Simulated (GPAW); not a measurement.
# Calculated records

Some values are withheld and marked by numbers in brackets.

```cif
data_teirse
_symmetry_space_group_name_H-M 'P 1'
_symmetry_Int_Tables_number 1
_cell_length_a 3.8120
_cell_length_b 3.8120
_cell_length_c 20.7074
_cell_angle_alpha 90.000
_cell_angle_beta 90.000
_cell_angle_gamma 120.000
_cell_volume 260.60
loop_
_atom_site_label
_atom_site_type_symbol
_atom_site_fract_x
_atom_site_fract_y
_atom_site_fract_z
_atom_site_occupancy
Te1 Te 0.66667 0.33333 0.43463 1
Ir2 Ir 0.00000 0.00000 0.50841 1
Se3 Se 0.33333 0.66667 0.56537 1
_calc_subject 'Screening of a field by 1T-IrSeTe monolayer'
_calc_method 'GPAW, PAW setups; slab in vacuum (and 2 further levels or steps)'
_calc_program 'GPAW 26.7.0'
_calc_settings_of_one_run 'mode pw, cutoff 400 eV, PBE, k mesh (9, 9), fermi-dirac smearing, smearing width 0.05 eV, nbands 160, dipole on, probe 6.8 Å, vac 9 Å'
_calc_cost '10 runs, 13 min in all on 1 thread of Intel Xeon Platinum 8488C (Sapphire Rapids), shared host (the runs of this entry)'
_calc_notes 'The relaxation of atoms and cell ran in a fully periodic cell without the dipole layer, so the atoms of this polar layer felt a small spurious field. The cell holds an odd number of electrons, so without spin polarisation it must come out metallic and without a moment, whatever its true state. The layer’s cell and atoms come from the relaxation; spin-orbit coupling and temperature are left out.'
_calc_work_function_upper_and_lower_face '5.002 and 4.843 eV'
_calc_dipole_along_the_normal '-0.0112 e Å'
_calc_induced_dipole_per_field '[1]'
_calc_out_of_plane_polarisability_per_area_alpha_eps_0_a '5.18 Å'
```

**Question.** What are the withheld values?

[1] induced dipole per field (1T-IrSeTe monolayer): 0.360 e Å per V/Å. The field induces 0.360 e Å per V/Å, a polarisable thickness α/(ε0 A) of 5.18 Å beside 2.71 Å between the outermost nuclei. A perfect conductor would give the distance between its two image planes; a dielectric of thickness t gives t(1 - 1/ε).

[Logs are printed without paths, hosts, clocks, repeated set-up lines and the standing remarks that a program may print on its own settings, such as how far it seeks lower states.]

[Hosts, paths, dates, database ids (printed as entryN), source tags and the programs' standing remarks are cut or masked in the printed files.]
